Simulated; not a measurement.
# Simulated STM of Ti(0001)-(√3×√3)R30°-As, hcp site, part 2 of 3

Aim: Tersoff-Hamann images and vacuum spectra of Ti(0001)-(√3×√3)R30°-As, hcp site.

Plane-wave DFT, PBE-D3(BJ), built-in PAW (the session's first sound run).

So far, work function, upper face (eV): step 2 (relaxing the slab) 5.07.

**3. Images and spectra**

This step: plane-wave DFT, PBE-D3(BJ), built-in PAW; Tersoff-Hamann images.

In the Tersoff-Hamann model the current follows the density of the states between the Fermi level and the bias, at the tip's place. That density is a faint tail, so the mesh is dense, empty bands are added and converged tightly, and narrow windows give the spectrum.

input.yaml

```yaml
crystal:
  lattice:
    - [5.1095498823, 0.0, 0.0]
    - [2.5547749412, 4.425, 0.0]
    - [0.0, 0.0, 26.3060732419]
  atoms:
    - { symbol: Ti, position: [0.0, 0.3333333333, 0.3231193011] }
    - { symbol: Ti, position: [0.3333333333, 0.6666666667, 0.3231193011] }
    - { symbol: Ti, position: [0.6666666667, 0.0, 0.3231193011] }
    - { symbol: Ti, position: [-1.7e-09, 0.0, 0.4121595762] }
    - { symbol: Ti, position: [0.333333335, 0.3333333317, 0.4121595762] }
    - { symbol: Ti, position: [0.6666666667, 0.6666666683, 0.4121595762] }
    - { symbol: Ti, position: [0.0, 0.3333333333, 0.5002503971] }
    - { symbol: Ti, position: [0.3333333333, 0.6666666667, 0.5002503971] }
    - { symbol: Ti, position: [0.6666666667, 0.0, 0.4978631567] }
    - { symbol: Ti, position: [-0.0113036821, 0.0, 0.5833548621] }
    - { symbol: Ti, position: [0.3446370154, 0.3220296512, 0.5833548621] }
    - { symbol: Ti, position: [0.6666666667, 0.6779703488, 0.5833548621] }
    - { symbol: As, position: [0.6666666667, 1.0, 0.6564982743] }
kpoints:
  mp_grid: { grid: [12, 12, 1] }
hamiltonian:
  xc: pbe
  dispersion: d3bj
scf:
  occupations: { method: fermi_dirac, width: 0.05 }
  convergence: { dr2_threshold: 1.0e-09 }
  n_extra_bands: 26
efield:
  axis: 3
  dipole_correction: true
  ramp_position: 0.97
  ramp_width: 0.06
output:
  band_densities:
    - { e_range: [-0.3, 0] }
    - { e_range: [-1.0, 0] }
    - { e_range: [-2.0, 0] }
    - { e_range: [0, 0.3] }
    - { e_range: [0, 1.0] }
    - { e_range: [0, 2.0] }
    - { e_range: [-2.0, -1.8] }
    - { e_range: [-1.8, -1.6] }
    - { e_range: [-1.6, -1.4] }
    - { e_range: [-1.4, -1.2] }
    - { e_range: [-1.2, -1.0] }
    - { e_range: [-1.0, -0.8] }
    - { e_range: [-0.8, -0.6] }
    - { e_range: [-0.6, -0.4] }
    - { e_range: [-0.4, -0.2] }
    - { e_range: [-0.2, 0.0] }
    - { e_range: [0.0, 0.2] }
    - { e_range: [0.2, 0.4] }
    - { e_range: [0.4, 0.6] }
    - { e_range: [0.6, 0.8] }
    - { e_range: [0.8, 1.0] }
    - { e_range: [1.0, 1.2] }
    - { e_range: [1.2, 1.4] }
    - { e_range: [1.4, 1.6] }
    - { e_range: [1.6, 1.8] }
    - { e_range: [1.8, 2.0] }
  band_residual_tolerance: 0.0001
  dos: { projected: true, e_range: [-5, 4] }
  write_potential: true
  write_density: true
  volumetric_format: npy
```

Run with:

```bash
$ dft run input.yaml --threads 4 --pin off --max-ram 6144MiB --backend cpu --events-out ev --progress --plain --runs-dir out
```

Numbers of over 12 decimals in the logs are rounded to 6 here.

Log:

```text
[...]
Crystal: 13 atoms, lattice volume = 594.774 Å³
Basis set: ecut = 420 eV, 11685 PW (Γ)
Bands: 106, of which v1, the nominal top of the filled ones, is band 80 counted from 1 (79 counted from 0)
Symmetry: 6 space group operations
[...]
k-points: 19 of 144 (time reversal used)
[...]
SCF iter   1: F=—  HF=-34854.504750 eV  |F-HF|=—  |Δ(HF+E_count)|=         —  Δρ=7.94e-3  dr2=7.12e0  ethr=1.77e-3  p=-0.197 e·Å  D=-5.99e-2 V/Å  ΔV_dip=1.57 eV  dr2_dipole=3.27e0  V_vac-E_F(+/−)=5.61/4.03 eV  ⟨swp⟩=10.0  Hψ=9659  notcnv=0  defer=3
[...]
SCF iter  12: F=-34854.317542 eV  HF=-34854.317542 eV  |F-HF|=1.11e-9  |Δ(HF+E_count)|=   5.14e-9  Δρ=3.11e-7  dr2=6.59e-10  ethr=1.00e-12  p=-0.074 e·Å  D=-2.25e-2 V/Å  ΔV_dip=0.59 eV  dr2_dipole=1.75e-13  V_vac-E_F(+/−)=5.04/4.45 eV  ⟨swp⟩=18.2  Hψ=6234  notcnv=0
SCF 1 converged in 12 iterations: F = -34854.317542 eV  dr2 = 6.59e-10
[...]
NSCF: frozen V_eff on 19 k-points
efield: sawtooth ramp at fractional position 0.9700 (kept from the solve that this one continues, or follows in the run), width 0.0600; the density the first Hamiltonian is built on has a dipole p = -0.074 e·Å; the dipole correction subtracts the counter field D = -2.25e-2 V/Å, which shifts the + side's vacuum level by +0.59 eV against the − side's; the planar-averaged density in the ramp window peaks in size at 4.8e-6 e/Å³
[...]
SCF converged after 12 iterations
Free energy (F): -34854.317542 eV
[...]
Internal energy: -34854.150547 eV  (E = F + TS)
E sigma→0 (E₀):  -34854.234044 eV
Entropy (-TS):   -0.166995 eV (-12.846 meV/atom)
Fermi energy:    2.229119 eV
Dipole field:    D = -0.022463 V/Å  (p = -0.073835 e·Å, saw-weighted, corrected)
Work function:   Φ+ = 5.0388 eV   Φ− = 4.4478 eV
[...]
--- Band table (eV; the first three rows and the last of 19) ---
  k-point 0: bands = [... 76 lower, 2.1552, 2.1567, 2.1567, 2.2136, 2.3280, 2.3280, 2.5037, 2.5037, ... 22 higher]
  k-point 1: bands = [... 76 lower, 2.1187, 2.1279, 2.1694, 2.2069, 2.3442, 2.3954, 2.4918, 2.5510, ... 22 higher]
  k-point 2: bands = [... 76 lower, 2.0894, 2.1019, 2.1823, 2.2390, 2.3181, 2.3545, 2.5003, 2.5213, ... 22 higher]
  k-point 18: bands = [... 76 lower, 1.6748, 1.6748, 2.2533, 2.2616, 2.2616, 2.5989, 2.5989, 2.6436, ... 22 higher]
--- Band densities, each state counted as filled ---
  window                                       electrons  max residual (eV)  cut levels
  e_range: [-0.3, 0]                            5.069444             3.3e-6           0
  e_range: [-1, 0]                             18.166667             3.3e-6           0
  e_range: [-2, 0]                             34.222222             3.3e-6           0
  e_range: [0, 0.3]                             6.930556             3.0e-5           0
  e_range: [0, 1]                              27.638889             4.4e-5           0
  e_range: [0, 2]                              47.638889             4.2e-6           0
  e_range: [-2, -1.8]                           2.611111             2.1e-6           0
  e_range: [-1.8, -1.6]                         3.763889             2.3e-6           0
  e_range: [-1.6, -1.4]                         3.208333             2.5e-6           0
  e_range: [-1.4, -1.2]                         3.472222             2.6e-6           0
  e_range: [-1.2, -1]                           3.000000             2.8e-6           0
  e_range: [-1, -0.8]                           3.583333             2.4e-6           0
  e_range: [-0.8, -0.6]                         5.291667             2.7e-6           0
  e_range: [-0.6, -0.4]                         3.305556             2.9e-6           0
  e_range: [-0.4, -0.2]                         2.083333             2.6e-6           0
  e_range: [-0.2, 0]                            3.902778             3.3e-6           0
  e_range: [0, 0.2]                             4.402778             2.8e-5           0
  e_range: [0.2, 0.4]                           4.652778             4.4e-5           0
  e_range: [0.4, 0.6]                           5.250000             3.6e-5           0
  e_range: [0.6, 0.8]                           6.625000             3.5e-5           0
  e_range: [0.8, 1]                             6.708333             2.5e-5           0
  e_range: [1, 1.2]                             4.680556             3.1e-5           0
  e_range: [1.2, 1.4]                           5.125000             2.4e-6           0
  e_range: [1.4, 1.6]                           2.819444             3.5e-6           0
  e_range: [1.6, 1.8]                           3.791667             3.8e-6           0
  e_range: [1.8, 2]                             3.583333             4.2e-6           0
```

Wall time 2.2 min (4 threads of Arm Neoverse V1, shared host); peak memory 2.4 GiB; 8.6 min of CPU time.

This step gave:

* energy at zero smearing: -34854.2340 eV
* work function, upper face: 5.039 eV
* work function, lower face: 4.448 eV
* dipole along the normal: -0.07383 e·Å
* decay constant at -0.3 V: 1.222 Å⁻¹
* decay constant at -1 V: 1.334 Å⁻¹
* decay constant at -2 V: 1.373 Å⁻¹
* decay constant at +0.3 V: 1.249 Å⁻¹
* decay constant at +1 V: 1.213 Å⁻¹
* decay constant at +2 V: 1.085 Å⁻¹
* step between the vacuum levels: 0.5909 eV

Tip height over the top atom over a1 and a2. Constant current at the density 1.767e-05 e/Å^3, sample bias +1 V.

Ten even steps from '_' (3.21 Å) to '@' (3.77 Å):
```
++==--....::--++**%%%%@@@@@@@@@@%%##
**==--::....::==++##%%@@@@@@@@%%%%##
**==--::......--==**##%%%%@@%%%%%%##
++==--::..____..--==**####%%%%%%##**
++==--..________::--==++**######****
==--::..________..::--==++++****++++
--::::....________..::----==========
::::..........____......::----------
..........::::::............::::::..
__......::----------::::..........__
____..::----==========--::::....____
____..::--==++++****++++==--::..____
______::--==++**######****++==--..__
..____..--==**####%%%%%%##**++==--::
::......--==**##%%%%@@%%%%%%##**==--
--::....::==++##%%@@@@@@@@%%%%##**==
==--....::--++**%%%%@@@@@@@@@@%%##++
++--::....::==**##%%@@@@@@@@@@%%##**
```
Columns: a1 from 0 to 0.944; rows upwards: a2 from 0 to 0.944.

Tip height over the top atom over a1 and a2. Constant current at the density 7.005e-05 e/Å^3, sample bias +2 V.

Ten even steps from '_' (3.05 Å) to '@' (3.87 Å):
```
++==::....::==++##%%@@@@@@@@@@@@%%##
**==--::....--==**##%%@@@@@@@@@@%%##
**==--::......--==**##%%%%@@@@%%%%##
**==--::..____::--==**####%%%%%%####
++==--::________::--==++**########**
====--..________..::--==++++******++
==--::....________..::::--==========
--::::........____......::::--------
..........::::::::..........::::::::
__......::::----------::::........__
____..::::--============--::....____
____..::--==++++******++====--..____
______::--==++**########**++==--::__
..____::--==**####%%%%%%####**==--::
::......--==**##%%%%@@@@%%%%##**==--
--::....--==**##%%@@@@@@@@@@%%##**==
==::....::==++##%%@@@@@@@@@@@@%%##++
++--::..::--==**##%%@@@@@@@@@@%%##**
```
Columns: a1 from 0 to 0.944; rows upwards: a2 from 0 to 0.944.

Tip height over the top atom over a1 and a2. Constant current at the density 1.140e-06 e/Å^3, sample bias -0.3 V.

Ten even steps from '_' (2.98 Å) to '@' (3.86 Å):
```
**==--::::--==**##%%@@@@@@@@@@@@%%##
**++--::..::--++**##%%@@@@@@@@@@%%##
**++--::....::--++**##%%%%@@@@%%%%##
**++--::..__..::--++**##%%%%%%%%####
**++--::..____..::--++****########**
++==--::..______..::--==++**********
==----::..________..::--====++++++++
----::::..............::::----------
::::::::::::::::::::::::::::::::::::
......::::--------------::::........
____..::--====++++++++==----::..____
____..::--==++**********++==--::..__
____..::--++****########****++--::..
..__..::--++**##%%%%%%%%####**++--::
::....::--++**##%%%%@@@@%%%%##**++--
--::..::--++**##%%@@@@@@@@@@%%##**++
==--::::--==**##%%@@@@@@@@@@@@%%##**
++==::::::--++**##%%@@@@@@@@@@%%%%**
```
Columns: a1 from 0 to 0.944; rows upwards: a2 from 0 to 0.944.

Tip height over the top atom over a1 and a2. Constant current at the density 1.092e-05 e/Å^3, sample bias -1 V.

Values in Å, 12 rows by 16 columns, each cell a mean:
```
3.51 3.34 3.16 3.05 3.10 3.27 3.45 3.60 3.73 3.81 3.86 3.88 3.87 3.83 3.76 3.66
3.55 3.39 3.21 3.03 2.98 3.10 3.28 3.46 3.61 3.71 3.78 3.82 3.83 3.81 3.76 3.68
3.53 3.40 3.23 3.04 2.88 2.87 3.02 3.21 3.40 3.53 3.62 3.69 3.72 3.72 3.69 3.64
3.46 3.35 3.20 3.03 2.86 2.77 2.82 2.98 3.17 3.32 3.44 3.53 3.58 3.60 3.59 3.55
3.31 3.24 3.13 3.02 2.92 2.86 2.84 2.88 2.97 3.07 3.17 3.26 3.33 3.37 3.39 3.37
3.14 3.10 3.06 3.04 3.03 3.04 3.05 3.06 3.05 3.05 3.06 3.08 3.11 3.15 3.17 3.17
2.90 2.94 3.01 3.09 3.18 3.26 3.31 3.34 3.33 3.29 3.22 3.14 3.05 2.98 2.92 2.89
2.76 2.85 2.99 3.15 3.28 3.39 3.47 3.51 3.52 3.50 3.44 3.36 3.24 3.10 2.94 2.81
2.84 2.84 3.00 3.19 3.36 3.49 3.59 3.66 3.70 3.69 3.66 3.60 3.50 3.37 3.21 3.01
3.03 2.93 3.00 3.18 3.37 3.52 3.64 3.72 3.78 3.80 3.78 3.74 3.67 3.56 3.42 3.24
3.26 3.09 3.03 3.14 3.32 3.49 3.64 3.74 3.82 3.86 3.87 3.85 3.80 3.72 3.61 3.46
3.40 3.22 3.08 3.09 3.24 3.42 3.58 3.71 3.81 3.86 3.89 3.89 3.86 3.80 3.71 3.58
```
Columns: a1 from 0 to 0.944; rows upwards: a2 from 0 to 0.944.

Density over a1 and a2. Constant height 3.5 Å over the top atom, sample bias -0.3 V.

Values in units of 1e-6 e/Å³, 12 rows by 16 columns, each cell a mean:
```
1.2 0.9 0.7 0.6 0.6 0.8 1.1 1.4 2.0 2.4 2.8 2.9 2.8 2.6 2.1 1.7
1.3 0.9 0.7 0.6 0.5 0.6 0.8 1.1 1.5 1.9 2.3 2.5 2.6 2.4 2.1 1.7
1.2 0.9 0.7 0.6 0.5 0.5 0.6 0.7 1.0 1.2 1.5 1.8 1.9 1.9 1.8 1.5
1.1 0.9 0.7 0.6 0.5 0.4 0.5 0.5 0.7 0.9 1.1 1.2 1.4 1.4 1.4 1.3
0.8 0.7 0.6 0.6 0.5 0.5 0.5 0.5 0.5 0.6 0.7 0.8 0.9 0.9 0.9 0.9
0.6 0.6 0.6 0.6 0.6 0.6 0.6 0.6 0.6 0.6 0.6 0.6 0.6 0.7 0.7 0.7
0.5 0.5 0.6 0.6 0.7 0.8 0.8 0.9 0.8 0.8 0.7 0.7 0.6 0.5 0.5 0.5
0.4 0.5 0.5 0.7 0.8 1.0 1.1 1.2 1.2 1.2 1.0 0.9 0.7 0.6 0.5 0.5
0.5 0.5 0.5 0.7 0.9 1.2 1.4 1.7 1.8 1.8 1.7 1.4 1.2 0.9 0.7 0.6
0.6 0.5 0.5 0.7 0.9 1.2 1.6 1.9 2.2 2.3 2.3 2.0 1.7 1.3 1.0 0.7
0.8 0.6 0.6 0.6 0.8 1.1 1.6 2.0 2.5 2.8 2.8 2.7 2.4 1.9 1.5 1.1
1.0 0.7 0.6 0.6 0.7 1.0 1.4 1.8 2.4 2.8 3.0 3.0 2.8 2.3 1.9 1.4
```
Columns: a1 from 0 to 0.944; rows upwards: a2 from 0 to 0.944.

Table of local density of states 4 A over the top atom by energy, zero at the Fermi level; values in e/(Å³ eV):

```csv
energy (eV),mean over the cell,over As (atom 13),over Ti (atom 10)
-1.90,1.6e-6,3.4e-6,1.6e-6
-1.70,5.4e-6,1.1e-5,5.2e-6
-1.50,4.2e-6,9.2e-6,4.0e-6
-1.30,9.3e-6,2.7e-5,8.6e-6
-1.10,5.0e-6,1.5e-5,4.6e-6
-0.90,3.0e-6,8.9e-6,2.8e-6
-0.70,4.6e-6,1.3e-5,4.3e-6
-0.50,4.5e-6,1.4e-5,4.2e-6
-0.30,9.8e-7,3.0e-6,9.1e-7
-0.10,1.2e-6,2.5e-6,1.2e-6
0.10,1.0e-6,1.2e-6,1.1e-6
0.30,3.4e-6,6.7e-6,3.3e-6
0.50,8.2e-6,1.5e-5,8.2e-6
0.70,8.0e-6,1.6e-5,8.1e-6
0.90,5.6e-6,9.0e-6,6.0e-6
1.10,1.5e-5,2.4e-5,1.5e-5
1.30,1.3e-5,2.4e-5,1.2e-5
1.50,6.1e-6,1.3e-5,6.0e-6
1.70,3.4e-5,8.8e-5,3.2e-5
1.90,2.4e-5,5.7e-5,2.3e-5
```

States from 0 to 2 eV. Table of planar mean of the window's density by height over the top atom:

```csv
height over the top atom (Å),planar mean of the window's density (e/Å³)
1.50,0.00533
1.75,0.00313
2.00,0.00182
2.25,0.00106
2.50,6.1e-4
2.75,3.6e-4
3.00,2.1e-4
3.25,1.2e-4
3.50,7.0e-5
3.75,4.1e-5
4.00,2.4e-5
4.25,1.4e-5
4.50,8.0e-6
4.75,4.7e-6
5.00,2.7e-6
5.25,1.6e-6
5.50,9.3e-7
5.75,5.5e-7
6.00,3.2e-7
6.25,1.9e-7
6.50,1.1e-7
6.75,6.9e-8
7.00,4.2e-8
7.25,2.6e-8
```

Projected DOS per atom over height of the atomic layer and energy from the Fermi level. Layers: Ti3 Ti3 Ti3 Ti3 As from below.

Values in states/eV, 22 rows by 5 columns, each cell a mean:
```
2.08 1.49 1.30 1.76 0.36
1.30 1.26 0.99 0.79 0.21
1.92 1.94 1.93 1.89 0.44
2.07 2.31 2.82 2.89 0.85
2.29 1.80 1.77 2.85 0.90
2.92 1.41 1.48 1.99 0.28
2.62 1.23 1.00 0.77 0.12
1.35 0.83 0.72 0.79 0.31
1.92 2.00 1.66 1.80 0.73
1.57 1.10 1.19 1.03 0.88
0.85 1.06 1.39 1.18 1.29
1.08 1.45 1.59 1.49 1.99
0.93 1.20 0.98 0.80 1.39
0.67 1.03 1.00 0.96 1.87
0.43 0.73 0.94 1.07 1.76
0.37 0.40 0.47 0.55 0.68
0.27 0.28 0.25 0.33 0.33
0.22 0.27 0.26 0.28 0.21
0.16 0.18 0.21 0.18 0.11
0.16 0.19 0.21 0.15 0.08
0.14 0.16 0.19 0.11 0.07
0.04 0.12 0.12 0.04 0.02
```
Columns: height of the atomic layer (Å) from 8.5 to 17.3 (not evenly spaced); rows upwards: energy from the Fermi level (eV) from -4.97 to 1.96.

Band density in the ca plane at fractional y = 0.000, with atoms of Ti and As within 0.2 Å of it.

Ten steps, logarithmic in the rise over the least value, from '0' (0.00 Å⁻³) to '9' (0.33 Å⁻³), each cell a mean:
```
54444578764433223357753211100000000000000000
55443445654443333345542211110000000000000000
67643323444455543334321111111000000000000000
89853222344467753233211110111100000000000000
99853222344368862233211100111100000000000000
89743222344457753233211111111100000000000000
66533222333334543233211111111000000000000000
54322222332222322222221111110000000000000000
43322222222222221112221110000000000000000000
43322222222222221122221110000000000000000000
44333333222222222222221110000000000000000000
44333454333332222233432110000000000000000000
54444577654332223346653110000000000000000000
54444578864332223357763211000000000000000000
```
Columns run along c (16.0 Å, from fractional 0.32 to 0.92 of the cell), rows up along a (5.1 Å). Atoms in or near the plane, at fractional coordinates: Ti at (0.32, 0.67), Ti at (0.41, 0.00), Ti at (0.50, 0.67), Ti at (0.58, 0.99), As at (0.66, 0.67).

Band density in the ca plane at fractional y = 0.000, with atoms of Ti and As within 0.2 Å of it.

Values in Å⁻³, 8 rows by 16 columns, each cell a mean:
```
0.08 0.07 0.30 0.15 0.07 0.08 0.13 0.31 0.04 0.01 0.00 0.00 0.00 0.00 0.00 0.00
0.26 0.09 0.10 0.07 0.12 0.14 0.08 0.05 0.03 0.03 0.02 0.00 0.00 0.00 0.00 0.00
0.69 0.13 0.09 0.07 0.27 0.32 0.07 0.03 0.02 0.01 0.03 0.00 0.00 0.00 0.00 0.00
0.27 0.07 0.07 0.06 0.12 0.14 0.06 0.03 0.03 0.03 0.02 0.00 0.00 0.00 0.00 0.00
0.05 0.03 0.03 0.03 0.03 0.03 0.03 0.03 0.02 0.01 0.01 0.00 0.00 0.00 0.00 0.00
0.04 0.03 0.02 0.03 0.03 0.02 0.02 0.03 0.01 0.00 0.00 0.00 0.00 0.00 0.00 0.00
0.05 0.04 0.09 0.06 0.04 0.05 0.03 0.08 0.01 0.00 0.00 0.00 0.00 0.00 0.00 0.00
0.07 0.07 0.44 0.20 0.06 0.08 0.13 0.38 0.03 0.00 0.00 0.00 0.00 0.00 0.00 0.00
```
Columns run along c (16.0 Å, from fractional 0.32 to 0.92 of the cell), rows up along a (5.1 Å). Atoms in or near the plane, at fractional coordinates: Ti at (0.32, 0.67), Ti at (0.41, 0.00), Ti at (0.50, 0.67), Ti at (0.58, 0.99), As at (0.66, 0.67).

Band density in the ca plane at fractional y = 0.000, with atoms of Ti and As within 0.2 Å of it.

Ten steps, logarithmic in the rise over the least value, from '0' (-0.1 Å⁻³) to '9' (1.3 Å⁻³), each cell a mean:
```
56555689876556666679986554444433333333333333
66655567765556666667766555554443333333333333
77765566655567765666555666655443333333333333
99865566655679876665556654565444333333333333
99866566655689976665556640465444333333333333
99765556655678876655556654665444333333333333
76655555555566665555555666655443333333333333
55555555555555555555555555554443333333333333
55555555555555555555555544444433333333333333
55555555555555555555554444444333333333333333
55555555555555555555554444433333333333333333
55555566655555555555654444433333333333333333
55555678865555665568875444433333333333333333
55556789976556666689986444444333333333333333
```
Columns run along c (16.0 Å, from fractional 0.32 to 0.92 of the cell), rows up along a (5.1 Å). Atoms in or near the plane, at fractional coordinates: Ti at (0.32, 0.67), Ti at (0.41, 0.00), Ti at (0.50, 0.67), Ti at (0.58, 0.99), As at (0.66, 0.67).

By hand: a state at energy E under a flat barrier decays with κ = 0.512 √(barrier in eV) Å⁻¹. For the window at +0.3 V the mean barrier is 5.04 − (+0.15) = 4.89 eV, so κ = 1.13 Å⁻¹ for states at the zone centre; the fit gives 1.25 Å⁻¹. It is larger, as for states with momentum along the surface, which decay faster.

Over the biases and setpoints the corrugation runs from 0.34 to 1.2 Å.

(Continued in part 3 of 3.)

[Logs are printed without paths, hosts, clocks, repeated set-up lines and the standing remarks that a program may print on its own settings, such as how far it seeks lower states.]

[Hosts, paths, dates, database ids (printed as entryN), source tags and the programs' standing remarks are cut or masked in the printed files.]
